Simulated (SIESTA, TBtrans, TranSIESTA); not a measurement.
# CN in line between two Fe chains (relaxed at zero bias, lead layers held): electron transport, part 2 of 6

Wanted: T(E) and the current-voltage curve of CN in line between two Fe chains (relaxed at zero bias, lead layers held). The current runs along the third cell vector; the first and last atoms are layers of the leads.

SIESTA 5.4.2, TranSIESTA 5.4.2 and TBtrans 5.4.2; PBE, numerical atomic orbitals (DZP), PseudoDojo norm-conserving files converted to PSML; Green functions with half-infinite leads (the session's first sound run).

So far. Step 2 (Relaxation with the leads held): The path lists 10 of the run's 11 geometries; the energy of the last one is missing from the table. From the first geometry to the last the energy changes by -0.643 eV. Step 3 (Bulk run of the lead): SIESTA lists orbital radii in bohr. The longest on the lead's atoms, 6.58 bohr, is 3.48 Å, so two such orbitals overlap up to 6.96 Å; the nearest atoms of layers two apart are 11.30 Å apart.

## (4) Self-consistent junction, 0 V

This step: PBE, numerical atomic orbitals (DZP), PseudoDojo norm-conserving files converted to PSML; open system by non-equilibrium Green functions (TranSIESTA 5.4.2).

System of this step: CN in line between two Fe chains as built, then relaxed. The cell holds 14 atoms: 12 Fe, 1 C and 1 N. Its edges and angles: a = 9.000 Å, b = 9.000 Å, c = 29.426 Å, α = 90.0°, β = 90.0°, γ = 90.0°. Regions: left electrode layer, 4 atoms (4 Fe); scattering region, 6 atoms (4 Fe, 1 C and 1 N); right electrode layer, 4 atoms (4 Fe). Vacuum lies along a and b. The structure's axis is c.

Now the junction itself. A periodic cycle gives a start, then the density is found from Green functions with open boundaries, summed on a complex contour that starts below the deepest valence shell.

Contents of DEV.fdf:

```
SystemLabel DEV
NumberOfAtoms 14
NumberOfSpecies 3
%block ChemicalSpeciesLabel
  1 26 Fe
  2 6 C
  3 7 N
%endblock ChemicalSpeciesLabel
LatticeConstant 1.0 Ang
%block LatticeVectors
  9.000000 0.000000 0.000000
  0.000000 9.000000 0.000000
  0.000000 0.000000 29.426300
%endblock LatticeVectors
AtomicCoordinatesFormat Ang
%block AtomicCoordinatesAndAtomicSpecies
  4.500000 4.500000 1.130000 1
  4.500000 4.500000 3.390000 1
  4.500000 4.500000 5.650000 1
  4.500000 4.500000 7.910000 1
  4.500000 4.500000 10.042651 1
  4.500000 4.500000 12.263586 1
  4.500000 4.500000 14.118292 2
  4.500000 4.500000 15.326891 3
  4.500000 4.500000 17.177407 1
  4.500000 4.500000 19.325870 1
  4.500000 4.500000 21.516300 1
  4.500000 4.500000 23.776300 1
  4.500000 4.500000 26.036300 1
  4.500000 4.500000 28.296300 1
%endblock AtomicCoordinatesAndAtomicSpecies
%block DM.InitSpin
  1 3.00
  2 3.00
  3 3.00
  4 3.00
  5 3.00
  6 3.00
  9 3.00
  10 3.00
  11 3.00
  12 3.00
  13 3.00
  14 3.00
%endblock DM.InitSpin
XC.Functional GGA
XC.Authors PBE
PAO.BasisSize DZP
PAO.EnergyShift 0.01 Ry
PAO.SplitNorm 0.15
Mesh.Cutoff 300 Ry
ElectronicTemperature 300 K
Spin polarized
MaxSCFIterations 200
SCF.MustConverge true
SCF.DM.Tolerance 0.002
SCF.H.Tolerance 0.03 eV
TS.SCF.DM.Tolerance 0.0001
TS.SCF.H.Tolerance 2.205e-04 Ry
SCF.Mixer.Method Pulay
SCF.Mixer.Weight 0.05
SCF.Mixer.History 10
WriteMullikenPop 1
%block kgrid.MonkhorstPack
  1 0 0 0.0
  0 1 0 0.0
  0 0 6 0.0
%endblock kgrid.MonkhorstPack
%block TS.Elecs
  Left
  Right
%endblock TS.Elecs
%block TS.Elec.Left
  HS ELEC.TSHS
  DM-init bulk
  chemical-potential Left
  semi-inf-direction -A3
  electrode-position 1
  bulk true
  Eta 0.0001 eV
  Out-of-core true
  tbt.Out-of-core false
%endblock TS.Elec.Left
%block TS.Elec.Right
  HS ELEC.TSHS
  DM-init bulk
  chemical-potential Right
  semi-inf-direction +A3
  electrode-position end -1
  bulk true
  Eta 0.0001 eV
  Out-of-core true
  tbt.Out-of-core false
%endblock TS.Elec.Right
%block TS.ChemPots
  Left
  Right
%endblock TS.ChemPots
%block TS.ChemPot.Left
  mu V/2
  contour.eq
    begin
      C-Left
      T-Left
    end
%endblock TS.ChemPot.Left
%block TS.Contour.C-Left
  part circle
  from -110.0 eV + V/2 to -10 kT + V/2
  points 40
  method g-legendre
%endblock TS.Contour.C-Left
%block TS.Contour.T-Left
  part tail
  from prev to inf
  points 10
  method g-fermi
%endblock TS.Contour.T-Left
%block TS.ChemPot.Right
  mu -V/2
  contour.eq
    begin
      C-Right
      T-Right
    end
%endblock TS.ChemPot.Right
%block TS.Contour.C-Right
  part circle
  from -110.0 eV - V/2 to -10 kT - V/2
  points 40
  method g-legendre
%endblock TS.Contour.C-Right
%block TS.Contour.T-Right
  part tail
  from prev to inf
  points 10
  method g-fermi
%endblock TS.Contour.T-Right
TS.Elecs.Neglect.Principal true
TS.Contours.Eq.Pole 2.5 eV
%block TS.Contours.nEq
  neq
%endblock TS.Contours.nEq
%block TS.Contour.nEq.neq
  part line
  from -|V|/2 - 5 kT to |V|/2 + 5 kT
  delta 0.02 eV
  method mid-rule
%endblock TS.Contour.nEq.neq
SaveElectrostaticPotential true
DM.UseSaveDM true
SolutionMethod transiesta
TS.Voltage 0 eV
TS.SCF.dQ.Converge false
TS.Contours.nEq.Eta 0.005 eV
```

Launch:

```
> OMP_NUM_THREADS=1 mpirun -n 4 siesta DEV.fdf > main.scf0.out
```

Log:

```text
[set-up: chosen lines alone; mixer, timer, moment and ruler lines and repeats of a warning are left out throughout]
                           *  WELCOME TO SIESTA  *
reinit: Reading from file DEV.fdf
reinit: System Label: DEV
Semicore shell(s) with  8 electrons included in the valence for Fe
# WARNING: This information might be incomplete!
siesta: System type = chain
initatomlists: Number of atoms, orbitals, and projectors:     14   254   232
redata: Spin configuration                          = collinear
redata: Mesh Cutoff                                 =   300.0000 Ry
redata: Max. number of SCF Iter                     =      200
Total number of electrons:   201.000000
siesta: k-grid: Number of k-points = 4
ts: Voltage                                         =    0.0000 Volts
ts: Electronic temperature                          =  300.000000 K
ts: Solution method                                 =    BTD
ts:           >> Electrodes <<
ts: >> Left
ts:   Semi-infinite direction for electrode         = negative wrt. E3
ts:   Chemical shift                                =    0.000000 eV
ts:   Electronic temperature                        =  300.000000 K
ts:   Bulk H, S in electrode region                 =    T
ts: >> Right
ts:   Semi-infinite direction for electrode         = positive wrt. E3
ts:   Chemical shift                                =    0.000000 eV
ts:   Electronic temperature                        =  300.000000 K
ts:   Bulk H, S in electrode region                 =    T
ts:            >> Residual contour <<
ts:    Number of poles                              =   16
ts:          >> Equilibrium contour <<
 Left principal cell is perfect!
 Right principal cell is perfect!
Attempting to read DM, EDM from TSDE file... Failed...
Attempting to read DM from file... Failed...
transiesta: Initialization run using siesta
InitMesh: MESH = 96 x 96 x 320 = 2949120
InitMesh: Mesh cutoff (required, used) =   300.000   314.456 Ry
[...]
iscf     Eharris(eV)        E_KS(eV)     FreeEng(eV)     dDmax    Ef(eV) dHmax(eV)
   scf:    1   -41172.956904   -41258.952249   -41258.965186  0.767083 -1.911100 30.274489
   scf:    2   -41306.166002   -41288.894383   -41288.906803  0.211998 -2.016240 18.935243
   scf:    3   -41304.764629   -41298.943333   -41298.958340  0.125439 -2.238727 11.019295
   scf:    4   -41312.352714   -41308.047944   -41308.077381  0.272033 -2.536466  6.467756
   scf:    5   -41310.226987   -41309.440312   -41309.473961  0.073286 -2.795813  3.573469
   scf:    6   -41309.940068   -41309.766653   -41309.803560  0.030425 -2.945413  2.222676
   scf:    7   -41310.039413   -41309.921547   -41309.960862  0.021225 -2.996258  1.750909
   scf:    8   -41310.283964   -41310.118801   -41310.158753  0.030347 -3.040120  0.719037
   scf:    9   -41310.281784   -41310.211168   -41310.247198  0.019767 -3.018932  0.526627
   scf:   10   -41310.330067   -41310.272176   -41310.305111  0.022664 -3.010789  0.669197
   scf:   11   -41310.360556   -41310.322769   -41310.356016  0.020466 -2.989972  0.472539
   scf:   12   -41310.336845   -41310.331933   -41310.368079  0.007953 -2.978555  0.384090
   scf:   13   -41310.339886   -41310.337097   -41310.372373  0.005387 -2.974267  0.212482
   scf:   14   -41310.337318   -41310.337568   -41310.373456  0.002617 -2.980546  0.078429
   scf:   15   -41310.341539   -41310.339988   -41310.374915  0.005191 -2.982073  0.204383
   scf:   16   -41310.344486   -41310.342293   -41310.376978  0.004012 -2.988174  0.144138
   scf:   17   -41310.346421   -41310.344475   -41310.379349  0.007832 -2.998132  0.035439
   scf:   18   -41310.345400   -41310.344952   -41310.379762  0.002786 -2.999474  0.059464
   scf:   19   -41310.345631   -41310.345284   -41310.380382  0.004213 -3.004444  0.036335
   scf:   20   -41310.345389   -41310.345335   -41310.380614  0.001980 -3.006565  0.019008
SCF Convergence by DM+H criterion
max |DM_out - DM_in|         :     0.0019800387
max |H_out - H_in|      (eV) :     0.0190084655
SCF cycle converged after 20 iterations
[...]
*  WELCOME TO TRANSIESTA  *
[...]
transiesta: Initializing bulk DM in electrodes.
[...]
transiesta: Charge distribution, target =    201.00000
Total charge                  [Q]  :    120.85567     80.26775    201.12342
Device                        [D]  :     42.98034     29.37060
Left                          [E1] :    38.53467     24.85134
Left                 / device [C1] :     0.29172      0.45874
Right                         [E2] :    38.53467     24.85134
Right                / device [C2] :     0.26938      0.36664
Other                         [O]  :      0.24490      0.36909
Excess charge                [dQ]  :  1.23423E-01
ts-q:         D        E1        C1        E2        C2         dQ    Qup-Qdn
ts-q:    72.782    63.386     0.614    63.386     0.608  0.391E+00  0.404E+02
[...]
iscf     Eharris(eV)        E_KS(eV)     FreeEng(eV)     dDmax    Ef(eV) dHmax(eV)
ts-scf:    1   -52412.239181   -52409.001778   -52409.001778  0.133503 -3.006565  3.007987
ts-q:    72.563    63.386     0.586    63.386     0.592  0.127E+00  0.406E+02
ts-scf:    2   -52405.146734   -52407.181936   -52407.181936  0.049050 -3.006565  1.244963
ts-q:    72.641    63.386     0.579    63.386     0.586  0.192E+00  0.405E+02
ts-scf:    3   -52406.566818   -52406.892519   -52406.892519  0.014668 -3.006565  1.315716
ts-q:    72.597    63.386     0.563    63.386     0.574  0.119E+00  0.405E+02
ts-scf:    4   -52404.685234   -52405.792602   -52405.792602  0.008747 -3.006565  0.830682
ts-q:    72.607    63.386     0.544    63.386     0.563  0.101E+00  0.405E+02
ts-scf:    5   -52403.652761   -52404.726744   -52404.726744  0.008269 -3.006565  0.356421
ts-q:    72.604    63.386     0.530    63.386     0.554  0.735E-01  0.405E+02
ts-scf:    6   -52402.930072   -52403.830855   -52403.830855  0.005877 -3.006565  0.150268
ts-q:    72.600    63.386     0.531    63.386     0.555  0.718E-01  0.405E+02
ts-scf:    7   -52403.853484   -52403.842189   -52403.842189  0.001476 -3.006565  0.134869
ts-q:    72.583    63.386     0.541    63.386     0.562  0.725E-01  0.405E+02
ts-scf:    8   -52404.386738   -52404.115409   -52404.115409  0.012207 -3.006565  0.054044
ts-q:    72.584    63.386     0.550    63.386     0.568  0.890E-01  0.405E+02
ts-scf:    9   -52405.286929   -52404.702315   -52404.702315  0.002745 -3.006565  0.205450
ts-q:    72.580    63.386     0.541    63.386     0.563  0.701E-01  0.404E+02
ts-scf:   10   -52403.702895   -52404.203123   -52404.203123  0.004316 -3.006565  0.030506
ts-q:    72.592    63.386     0.541    63.386     0.562  0.811E-01  0.404E+02
ts-scf:   11   -52404.267999   -52404.235914   -52404.235914  0.001927 -3.006565  0.111377
ts-q:    72.586    63.386     0.542    63.386     0.563  0.768E-01  0.404E+02
ts-scf:   12   -52404.334774   -52404.285396   -52404.285396  0.000817 -3.006565  0.029490
ts-q:    72.583    63.386     0.541    63.386     0.562  0.726E-01  0.404E+02
ts-scf:   13   -52404.144379   -52404.214861   -52404.214861  0.000732 -3.006565  0.010600
ts-q:    72.584    63.386     0.541    63.386     0.562  0.734E-01  0.404E+02
ts-scf:   14   -52404.230564   -52404.222722   -52404.222722  0.000149 -3.006565  0.004297
ts-q:    72.584    63.386     0.541    63.386     0.562  0.738E-01  0.404E+02
ts-scf:   15   -52404.235305   -52404.229018   -52404.229018  0.000044 -3.006565  0.002005
SCF Convergence by DM+H criterion
max |DM_out - DM_in|         :     0.0000436309
max |H_out - H_in|      (eV) :     0.0020049871
     Q(TS) - Q(dev)          :     0.0737936878
SCF cycle converged after 15 iterations
[...]
siesta: E_KS(eV) =           -41312.6403
[...]
Max    4.287856    constrained
[...]
Max    4.287856    constrained
[...]
transiesta: Charge distribution, target =    201.00000
Total charge                  [Q]  :    120.75536     80.31844    201.07379
Device                        [D]  :     43.06448     29.51965
Left                          [E1] :    38.53467     24.85134
Left                 / device [C1] :     0.16502      0.37616
Right                         [E2] :    38.53467     24.85134
Right                / device [C2] :     0.21161      0.35086
Other                         [O]  :      0.24490      0.36909
Excess charge                [dQ]  :  7.37937E-02
[...]
siesta: Final energy (eV):
siesta:  Band Struct. =   -6842.730358
siesta:       Kinetic =   19261.960831
siesta:       Hartree =   34434.248785
siesta:         Edftu =       0.000000
siesta:       Eso     =       0.000000
siesta:    Ext. field =       0.000000
siesta:         Exch. =   -5634.626159
siesta:         Corr. =    -306.595096
siesta:     Bulk bias =       0.000000
siesta:   Exch.-corr. =   -5941.221256
siesta:  Ion-electron =  -89001.375062
siesta:       Ion-ion =     -66.253553
siesta:       Ekinion =       0.000000
siesta: D3 dispersion =       0.000000
siesta:         Total =  -41312.640255
ts:         E-dN  =       0.000000
ts:     Band Stru =   -2366.322898
ts:       Kinetic =    6613.994351
ts:      Ion-elec =  -87444.997345
ts:         Total =  -52404.229018
siesta:         Fermi =      -3.006565
siesta: Atomic forces (eV/Ang):
siesta:      1    0.000000   -0.000000   -0.007013
siesta:      2   -0.000000    0.000000   -0.046092
siesta:      3    0.000000   -0.000000    0.839261
siesta:      4   -0.000000   -0.000000    2.689998
siesta:      5    0.000000    0.000000   -4.287856
siesta:      6   -0.000000   -0.000000    0.044481
siesta:      7   -0.000000   -0.000000   -0.051295
siesta:      8    0.000000    0.000000    0.041491
siesta:      9    0.000000    0.000000   -0.092313
siesta:     10    0.000000    0.000000    3.088214
siesta:     11    0.000000   -0.000000   -1.506000
siesta:     12   -0.000000   -0.000000   -0.717248
siesta:     13    0.000000    0.000000    0.023725
siesta:     14   -0.000000    0.000000   -0.009203
siesta: ----------------------------------------
siesta:    Tot   -0.000000   -0.000000    0.010150
[...]
WARNING: BASIS_ENTHALPY and BASIS_HARRIS_ENTHALPY files are deprecated. They will be removed in future releases.
[...]
Mulliken Atomic Populations:
Atom #   charge [q] valence [e]      Sz [e]  Species
     1     0.000000   16.000000    3.389785  Fe
     2     0.000000   16.000000    3.389785  Fe
     3    -0.012903   16.012903    3.391869  Fe
     4     0.049306   15.950694    3.344225  Fe
     5    -0.008329   16.008329    3.421464  Fe
     6     0.043740   15.956260    3.291609  Fe
     7    -0.440754    4.440754   -0.080966  C
     8     0.100229    4.899771   -0.029022  N
     9     0.184240   15.815760    3.338618  Fe
    10    -0.015082   16.015082    3.427945  Fe
    11     0.035367   15.964633    3.380814  Fe
    12    -0.009607   16.009607    3.391228  Fe
    13     0.000000   16.000000    3.389785  Fe
    14    -0.000000   16.000000    3.389785  Fe
-------------------------------------------
 Total    -0.073794               40.436922
[...]
dhscf: Vacuum level (max, mean) =    0.343905    0.055968 eV
[...]
Job completed
Job completed
```

Wall time 35 s (4 MPI ranks of Intel Xeon Platinum 8488C (Sapphire Rapids), shared host); peak memory 1.2 GiB.

Numbers from this step:

* orbitals: 254
* excess charge of the open region: 0.0738 e

Mulliken moment by atom:

```csv
atom,Mulliken moment (μB)
Fe1,3.39
Fe2,3.39
Fe3,3.39
Fe4,3.34
Fe5,3.42
Fe6,3.29
C7,-0.08
N8,-0.03
Fe9,3.34
Fe10,3.43
Fe11,3.38
Fe12,3.39
Fe13,3.39
Fe14,3.39
```

The open region is not held to a fixed charge; it ends 0.074 electron over neutrality, which can shift levels.

[end of part 2 of 6]

[Logs are printed without paths, hosts, clocks, repeated set-up lines and the standing remarks that a program may print on its own settings, such as how far it seeks lower states.]

[Hosts, paths, dates, database ids (printed as entryN), source tags and the programs' standing remarks are cut or masked in the printed files.]

[The hand estimate by Mott's formula is printed only where it lies within 25 % of the full integral.]
